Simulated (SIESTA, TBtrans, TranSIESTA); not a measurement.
# Transport through 11 atomic layers of InP(001), P-terminated, between Al(100) leads (relaxed at zero bias, lead layers held), part 3 of 4

Aim: how much does the transmission of 11 atomic layers of InP(001), P-terminated, between Al(100) leads (relaxed at zero bias, lead layers held) hang on the level of theory, and what does each level cost? The current runs along the third cell vector; the first and last atoms are layers of the leads.

SIESTA 5.4.2, TranSIESTA 5.4.2 and TBtrans 5.4.2; PBE, numerical atomic orbitals (DZP), PseudoDojo norm-conserving files converted to PSML; other levels are named step by step (the session's first sound run).

So far, conductance (G₀): step 5 (T(E) at 0 V) 0.0132. Also open channels of the lead: step 5 3.17.

### 7. Transmission at zero bias, case periodic cell

This step: PBE, numerical atomic orbitals (DZP), PseudoDojo norm-conserving files converted to PSML; Hamiltonian of the periodic cell between leads' self-energies (TBtrans 5.4.2).

Contents of TBT.fdf:

```
TS.Voltage 0 eV
TBT.HS DEV.TSHS
%block TBT.k
  12 0 0 0.0
  0 12 0 0.0
  0 0 1 0.0
%endblock TBT.k
%block TBT.Contour.line
  from -0.62 eV to 0.62 eV
  delta 0.04 eV
  method mid-rule
%endblock TBT.Contour.line
TBT.T.Bulk true
TBT.DOS.Gf true
TBT.T.Eig 0
TBT.Elecs.Eta 0.0001 eV
%include DEV.fdf
```

The run is started by

```console
$ OMP_NUM_THREADS=1 mpirun -n 4 tbtrans TBT.fdf > periodic.tbt0.out
```

The program printed:

```text
[set-up: chosen lines alone; mixer, timer, moment and ruler lines and repeats of a warning are left out throughout]
                           *  WELCOME TO TBtrans  *
reinit: Reading from file TBT.fdf
reinit: System Label: DEV
tbt: Number of transport k-points = 74
tbt: Electronic temperature (reference)             =  300.0000 K
tbt: No applied bias
tbt:           >> Electrodes <<
tbt: >> Left
tbt:   Chemical shift                               =    0.000000 eV
tbt:   Electronic temperature                       =  300.000000 K
[...]
tbt:   Electronic temperature                       =  300.000000 K
tbt:   Electrode self-energy imaginary Eta          =  0.1000E-03 eV
ts:              >> TBtrans contour <<
 Left principal cell is perfect!
 Right principal cell is perfect!
Region (21): [A]-device
  [ 9 -- 29 ]
  [ 1 -- 8 ]
  [ 9 -- 14 ]
  [ 30 -- 37 ]
  [ 23 -- 29 ]
Region (4): [TRI] device region
tbt: [memory] sum of electrode and sparse: 24.926 MB
tbt: Estimated file size of DEV.TBT.nc: 4.463 MB
[...]
Currents (ensure entire Fermi function window):
Left -> Right, V [V] / I [A]:  0.00000     V /  0.00000     A
Left -> Right, V [V] / P [W]:  0.00000     V /  0.00000     W
```

It took 85 s on 4 MPI ranks of Arm Neoverse V2, shared host; peak memory 0.27 GiB.

One spin. The transmission by energy, zero at the Fermi level:

```csv
energy (eV),transmission
-0.600,0.00310
-0.560,0.00383
-0.520,0.00561
-0.480,0.00491
-0.440,0.00468
-0.400,0.00453
-0.360,0.00557
-0.320,0.00691
-0.280,0.0126
-0.240,0.0201
-0.200,0.0214
-0.160,0.00981
-0.120,0.00905
-0.080,0.0114
-0.040,0.0102
0.000,0.0108
0.040,0.0127
0.080,0.0186
0.120,0.0209
0.160,0.0248
0.200,0.0177
0.240,0.0204
0.280,0.0190
0.320,0.0418
0.360,0.0276
0.400,0.0317
0.440,0.0315
0.480,0.0371
0.520,0.0453
0.560,0.0479
0.600,0.0532
```

The conductance is 0.0119 G0, 9.7 % under that of the case PBE, DZP. Per area that is a resistance of 0.177 Ω µm².

### 8. Self-consistent junction, 0 V, case basis SZP, periodic cell

This step: PBE, numerical atomic orbitals (SZP), PseudoDojo norm-conserving files converted to PSML; periodic run of the junction (SIESTA 5.4.2).

Changed here: basis SZP, periodic cell. A smaller basis is cheaper as a rule and a larger one more complete; the conductance shows what that is worth. The electrode was run again at this level first.

Contents of DEV.fdf:

```
SystemLabel DEV
NumberOfAtoms 37
NumberOfSpecies 3
%block ChemicalSpeciesLabel
  1 13 Al
  2 15 P
  3 49 In
%endblock ChemicalSpeciesLabel
LatticeConstant 1.0 Ang
%block LatticeVectors
  4.040000 0.000000 0.000000
  0.000000 4.040000 0.000000
  0.000000 0.000000 42.135454
%endblock LatticeVectors
AtomicCoordinatesFormat Ang
%block AtomicCoordinatesAndAtomicSpecies
  0.000000 0.000000 1.010000 1
  2.020000 2.020000 1.010000 1
  2.020000 0.000000 3.030000 1
  0.000000 2.020000 3.030000 1
  0.000000 0.000000 5.050000 1
  2.020000 2.020000 5.050000 1
  2.020000 0.000000 7.070000 1
  0.000000 2.020000 7.070000 1
  0.000000 0.000000 8.902646 1
  2.020000 2.020000 9.012399 1
  2.020000 0.000000 10.782850 1
  -0.000000 2.020000 10.928989 1
  0.000000 -0.000000 12.423282 2
  2.020000 -0.000000 14.086949 3
  2.020000 2.020000 15.587841 2
  -0.000000 2.020000 17.088130 3
  -0.000000 0.000000 18.572569 2
  2.020000 0.000000 20.057644 3
  2.020000 2.020000 21.542798 2
  0.000000 2.020000 23.027676 3
  -0.000000 -0.000000 24.528703 2
  2.020000 0.000000 26.031628 3
  2.020000 2.020000 27.700608 2
  2.020000 0.000000 29.343930 1
  0.000000 2.020000 29.195651 1
  0.000000 0.000000 31.125456 1
  2.020000 2.020000 31.243478 1
  2.020000 0.000000 33.112073 1
  0.000000 2.020000 33.125979 1
  0.000000 0.000000 35.065454 1
  2.020000 2.020000 35.065454 1
  2.020000 0.000000 37.085454 1
  0.000000 2.020000 37.085454 1
  0.000000 0.000000 39.105454 1
  2.020000 2.020000 39.105454 1
  2.020000 0.000000 41.125454 1
  0.000000 2.020000 41.125454 1
%endblock AtomicCoordinatesAndAtomicSpecies
XC.Functional GGA
XC.Authors PBE
PAO.BasisSize SZP
PAO.EnergyShift 0.01 Ry
PAO.SplitNorm 0.15
Mesh.Cutoff 250 Ry
ElectronicTemperature 300 K
Spin non-polarized
MaxSCFIterations 200
SCF.MustConverge true
SCF.DM.Tolerance 0.0001
SCF.H.Tolerance 0.001 eV
SCF.Mixer.Method Pulay
SCF.Mixer.Weight 0.05
SCF.Mixer.History 10
WriteMullikenPop 1
%block kgrid.MonkhorstPack
  6 0 0 0.0
  0 6 0 0.0
  0 0 2 0.0
%endblock kgrid.MonkhorstPack
%block TS.Elecs
  Left
  Right
%endblock TS.Elecs
%block TS.Elec.Left
  HS ELEC.TSHS
  DM-init bulk
  chemical-potential Left
  semi-inf-direction -A3
  electrode-position 1
  bulk true
  Eta 0.0001 eV
  Out-of-core true
  tbt.Out-of-core false
%endblock TS.Elec.Left
%block TS.Elec.Right
  HS ELEC.TSHS
  DM-init bulk
  chemical-potential Right
  semi-inf-direction +A3
  electrode-position end -1
  bulk true
  Eta 0.0001 eV
  Out-of-core true
  tbt.Out-of-core false
%endblock TS.Elec.Right
%block TS.ChemPots
  Left
  Right
%endblock TS.ChemPots
%block TS.ChemPot.Left
  mu V/2
  contour.eq
    begin
      C-Left
      T-Left
    end
%endblock TS.ChemPot.Left
%block TS.Contour.C-Left
  part circle
  from -40.0 eV + V/2 to -10 kT + V/2
  points 25
  method g-legendre
%endblock TS.Contour.C-Left
%block TS.Contour.T-Left
  part tail
  from prev to inf
  points 10
  method g-fermi
%endblock TS.Contour.T-Left
%block TS.ChemPot.Right
  mu -V/2
  contour.eq
    begin
      C-Right
      T-Right
    end
%endblock TS.ChemPot.Right
%block TS.Contour.C-Right
  part circle
  from -40.0 eV - V/2 to -10 kT - V/2
  points 25
  method g-legendre
%endblock TS.Contour.C-Right
%block TS.Contour.T-Right
  part tail
  from prev to inf
  points 10
  method g-fermi
%endblock TS.Contour.T-Right
TS.Elecs.Neglect.Principal true
TS.Contours.Eq.Pole 2.5 eV
%block TS.Contours.nEq
  neq
%endblock TS.Contours.nEq
%block TS.Contour.nEq.neq
  part line
  from -|V|/2 - 5 kT to |V|/2 + 5 kT
  delta 0.02 eV
  method mid-rule
%endblock TS.Contour.nEq.neq
Diag.ParallelOverK true
SaveElectrostaticPotential true
DM.UseSaveDM true
SolutionMethod diagon
TS.HS.Save true
```

The run is started by

```console
$ OMP_NUM_THREADS=1 mpirun -n 4 siesta DEV.fdf > szp.scf0.out
```

The program printed:

```text
[...]
initatomlists: Number of atoms, orbitals, and projectors:     37   358   666
siesta: k-grid: Number of k-points = 46
Attempting to read DM from file... Failed...
InitMesh: MESH = 40 x 40 x 432 = 691200
[...]
iscf     Eharris(eV)        E_KS(eV)     FreeEng(eV)     dDmax    Ef(eV) dHmax(eV)
[...]
scf:   21   -11795.863564   -11795.863563   -11795.886264  0.000070 -4.130649  0.002424
   scf:   22   -11795.863566   -11795.863564   -11795.886267  0.000091 -4.130679  0.002044
   scf:   23   -11795.863565   -11795.863565   -11795.886268  0.000063 -4.130711  0.001200
   scf:   24   -11795.863565   -11795.863565   -11795.886269  0.000060 -4.130727  0.000940
[...]
SCF Convergence by DM+H criterion
max |DM_out - DM_in|         :     0.0000596063
max |H_out - H_in|      (eV) :     0.0009395779
SCF cycle converged after 24 iterations
siesta:         Total =  -11795.863565
siesta:         Fermi =      -4.130727
Job completed
```

Run time: 2.1 min. Hardware: 4 MPI ranks; peak memory 1.5 GiB.

Counted from each run's Fermi level, the end layer's on-site energies lie 0.068 eV from those of the bulk electrode, a step that scatters a little. The largest force on an atom between the electrode layers is 0.42 eV/Å.

### 9. Transmission at zero bias, case basis SZP, periodic cell

This step: PBE, numerical atomic orbitals (SZP), PseudoDojo norm-conserving files converted to PSML; Hamiltonian of the periodic cell between leads' self-energies (TBtrans 5.4.2).

TBT.fdf is that of step 7.

The run is started by

```console
$ OMP_NUM_THREADS=1 mpirun -n 4 tbtrans TBT.fdf > szp.tbt0.out
```

The program printed:

```text
[set-up: chosen lines alone; mixer, timer, moment and ruler lines and repeats of a warning are left out throughout]
                           *  WELCOME TO TBtrans  *
reinit: Reading from file TBT.fdf
reinit: System Label: DEV
tbt: Number of transport k-points = 74
tbt: Electronic temperature (reference)             =  300.0000 K
tbt: No applied bias
tbt:           >> Electrodes <<
tbt: >> Left
tbt:   Chemical shift                               =    0.000000 eV
tbt:   Electronic temperature                       =  300.000000 K
[...]
tbt:   Electronic temperature                       =  300.000000 K
tbt:   Electrode self-energy imaginary Eta          =  0.1000E-03 eV
ts:              >> TBtrans contour <<
 Left principal cell is perfect!
 Right principal cell is perfect!
Region (21): [A]-device
  [ 9 -- 29 ]
  [ 1 -- 8 ]
  [ 9 -- 14 ]
  [ 30 -- 37 ]
  [ 23 -- 29 ]
Region (4): [TRI] device region
tbt: [memory] sum of electrode and sparse: 15.081 MB
tbt: Estimated file size of DEV.TBT.nc: 3.167 MB
[...]
Currents (ensure entire Fermi function window):
Left -> Right, V [V] / I [A]:  0.00000     V /  0.00000     A
Left -> Right, V [V] / P [W]:  0.00000     V /  0.00000     W
```

It took 31 s on 4 MPI ranks; peak memory 0.26 GiB.

One spin. Transmission against energy, zero at the Fermi level:

```csv
energy (eV),transmission
-0.600,0.00248
-0.560,0.00247
-0.520,0.00356
-0.480,0.00485
-0.440,0.00429
-0.400,0.00411
-0.360,0.00373
-0.320,0.00504
-0.280,0.00686
-0.240,0.0115
-0.200,0.0244
-0.160,0.0104
-0.120,0.00733
-0.080,0.0125
-0.040,0.00816
0.000,0.0288
0.040,0.00917
0.080,0.0158
0.120,0.0152
0.160,0.0202
0.200,0.0183
0.240,0.0189
0.280,0.0166
0.320,0.0288
0.360,0.0278
0.400,0.0248
0.440,0.0286
0.480,0.0314
0.520,0.0330
0.560,0.0394
0.600,0.0438
```

The conductance is 0.0154 G0, 17 % over that of the case PBE, DZP. That is a thermal mean; T at the Fermi level itself gives 0.0288 G0, and T(E) is not smooth near it. One point of the energy grid, at -0.00 eV, carries about 62 % of the thermally weighted sum, so the grid doesn't resolve T(E) there and the value is uncertain. Per area that is a resistance of 0.137 Ω µm².

### 10. Self-consistent junction, 0 V, case functional LDA, periodic cell

This step: LDA, numerical atomic orbitals (DZP), PseudoDojo norm-conserving files converted to PSML; periodic run of the junction (SIESTA 5.4.2).

Changed here: functional LDA, periodic cell. The functional moves the levels of the channel against the Fermi level. The electrode was run again at this level first.

DEV.fdf: that of step 8 with these lines changed.

```diff
@@ -54,5 +54,5 @@
 %endblock AtomicCoordinatesAndAtomicSpecies
-XC.Functional GGA
-XC.Authors PBE
-PAO.BasisSize SZP
+XC.Functional LDA
+XC.Authors PW92
+PAO.BasisSize DZP
 PAO.EnergyShift 0.01 Ry
```

The run is started by

```console
$ OMP_NUM_THREADS=1 mpirun -n 4 siesta DEV.fdf > lda.scf0.out
```

The program printed:

```text
[...]
initatomlists: Number of atoms, orbitals, and projectors:     37   506   666
siesta: k-grid: Number of k-points = 46
Attempting to read DM from file... Failed...
InitMesh: MESH = 40 x 40 x 432 = 691200
[...]
iscf     Eharris(eV)        E_KS(eV)     FreeEng(eV)     dDmax    Ef(eV) dHmax(eV)
[...]
scf:   21   -11815.027565   -11815.027561   -11815.052157  0.000211 -4.367034  0.002177
   scf:   22   -11815.027567   -11815.027564   -11815.052162  0.000146 -4.367062  0.001834
   scf:   23   -11815.027565   -11815.027565   -11815.052165  0.000121 -4.367063  0.000906
   scf:   24   -11815.027564   -11815.027564   -11815.052166  0.000050 -4.367050  0.000740
[...]
SCF Convergence by DM+H criterion
max |DM_out - DM_in|         :     0.0000496847
max |H_out - H_in|      (eV) :     0.0007395202
SCF cycle converged after 24 iterations
siesta:         Total =  -11815.027564
siesta:         Fermi =      -4.367050
Job completed
```

Run time: 3.6 min. Hardware: 4 MPI ranks; peak memory 1.9 GiB.

Counted from each run's Fermi level, the end layer's on-site energies lie 0.070 eV from those of the bulk electrode, a step that scatters a little.

### 11. T(E) at 0 V, case functional LDA, periodic cell

This step: LDA, numerical atomic orbitals (DZP), PseudoDojo norm-conserving files converted to PSML; Hamiltonian of the periodic cell between leads' self-energies (TBtrans 5.4.2).

TBT.fdf is that of step 9.

The run is started by

```console
$ OMP_NUM_THREADS=1 mpirun -n 4 tbtrans TBT.fdf > lda.tbt0.out
```

The program printed:

```text
[set-up: chosen lines alone; mixer, timer, moment and ruler lines and repeats of a warning are left out throughout]
                           *  WELCOME TO TBtrans  *
reinit: Reading from file TBT.fdf
reinit: System Label: DEV
tbt: Number of transport k-points = 74
tbt: Electronic temperature (reference)             =  300.0000 K
tbt: No applied bias
tbt:           >> Electrodes <<
tbt: >> Left
tbt:   Chemical shift                               =    0.000000 eV
tbt:   Electronic temperature                       =  300.000000 K
[...]
tbt:   Electronic temperature                       =  300.000000 K
tbt:   Electrode self-energy imaginary Eta          =  0.1000E-03 eV
ts:              >> TBtrans contour <<
 Left principal cell is perfect!
 Right principal cell is perfect!
Region (21): [A]-device
  [ 9 -- 29 ]
  [ 1 -- 8 ]
  [ 9 -- 14 ]
  [ 30 -- 37 ]
  [ 23 -- 29 ]
Region (4): [TRI] device region
tbt: [memory] sum of electrode and sparse: 24.918 MB
tbt: Estimated file size of DEV.TBT.nc: 4.463 MB
[...]
Currents (ensure entire Fermi function window):
Left -> Right, V [V] / I [A]:  0.00000     V /  0.00000     A
Left -> Right, V [V] / P [W]:  0.00000     V /  0.00000     W
```

Elapsed: 75 s, on 4 MPI ranks; peak memory 0.29 GiB.

One spin. The transmission by energy, zero at the Fermi level:

```csv
energy (eV),transmission
-0.600,0.00477
-0.560,0.00726
-0.520,0.00700
-0.480,0.00513
-0.440,0.00619
-0.400,0.00629
-0.360,0.00976
-0.320,0.0102
-0.280,0.0135
-0.240,0.0307
-0.200,0.0176
-0.160,0.0112
-0.120,0.0138
-0.080,0.0157
-0.040,0.0143
0.000,0.0158
0.040,0.0192
0.080,0.0243
0.120,0.0275
0.160,0.0336
0.200,0.0252
0.240,0.0256
0.280,0.0220
0.320,0.0464
0.360,0.0360
0.400,0.0411
0.440,0.0472
0.480,0.0489
0.520,0.0515
0.560,0.0560
0.600,0.0638
```

The conductance is 0.0170 G0, 29 % over that of the case PBE, DZP. Per area that is a resistance of 0.124 Ω µm².

### 12. Self-consistent junction, 0 V

This step: PBE, numerical atomic orbitals (DZP), PseudoDojo norm-conserving files converted to PSML; periodic run of the junction (SIESTA 5.4.2).

 The transverse mesh named in this case acts in the transmission step alone.

DEV.fdf: that of step 10 with these lines changed.

```diff
@@ -54,4 +54,4 @@
 %endblock AtomicCoordinatesAndAtomicSpecies
-XC.Functional LDA
-XC.Authors PW92
+XC.Functional GGA
+XC.Authors PBE
 PAO.BasisSize DZP
```

The run is started by

```console
$ OMP_NUM_THREADS=1 mpirun -n 4 siesta DEV.fdf > dense.scf0.out
```

The program printed:

```text
[...]
initatomlists: Number of atoms, orbitals, and projectors:     37   506   666
siesta: k-grid: Number of k-points = 46
Attempting to read DM from file... Failed...
InitMesh: MESH = 40 x 40 x 432 = 691200
[...]
iscf     Eharris(eV)        E_KS(eV)     FreeEng(eV)     dDmax    Ef(eV) dHmax(eV)
[...]
scf:   22   -11805.466745   -11805.466741   -11805.489176  0.000133 -4.129289  0.001112
   scf:   23   -11805.466745   -11805.466743   -11805.489179  0.000120 -4.129298  0.000972
   scf:   24   -11805.466747   -11805.466745   -11805.489181  0.000191 -4.129213  0.000605
   scf:   25   -11805.466745   -11805.466745   -11805.489182  0.000035 -4.129185  0.000659
[...]
SCF Convergence by DM+H criterion
max |DM_out - DM_in|         :     0.0000348923
max |H_out - H_in|      (eV) :     0.0006592689
SCF cycle converged after 25 iterations
siesta:         Total =  -11805.466745
siesta:         Fermi =      -4.129185
Job completed
```

Run time: 3.8 min. Hardware: 4 MPI ranks; peak memory 1.9 GiB.

Counted from each run's Fermi level, the end layer's on-site energies lie 0.068 eV from those of the bulk electrode, a step that scatters a little.

(Continued in part 4 of 4.)

[Logs are printed without paths, hosts, clocks, repeated set-up lines and the standing remarks that a program may print on its own settings, such as how far it seeks lower states.]

[Hosts, paths, dates, database ids (printed as entryN), source tags and the programs' standing remarks are cut or masked in the printed files.]

[The hand estimate by Mott's formula is printed only where it lies within 25 % of the full integral.]
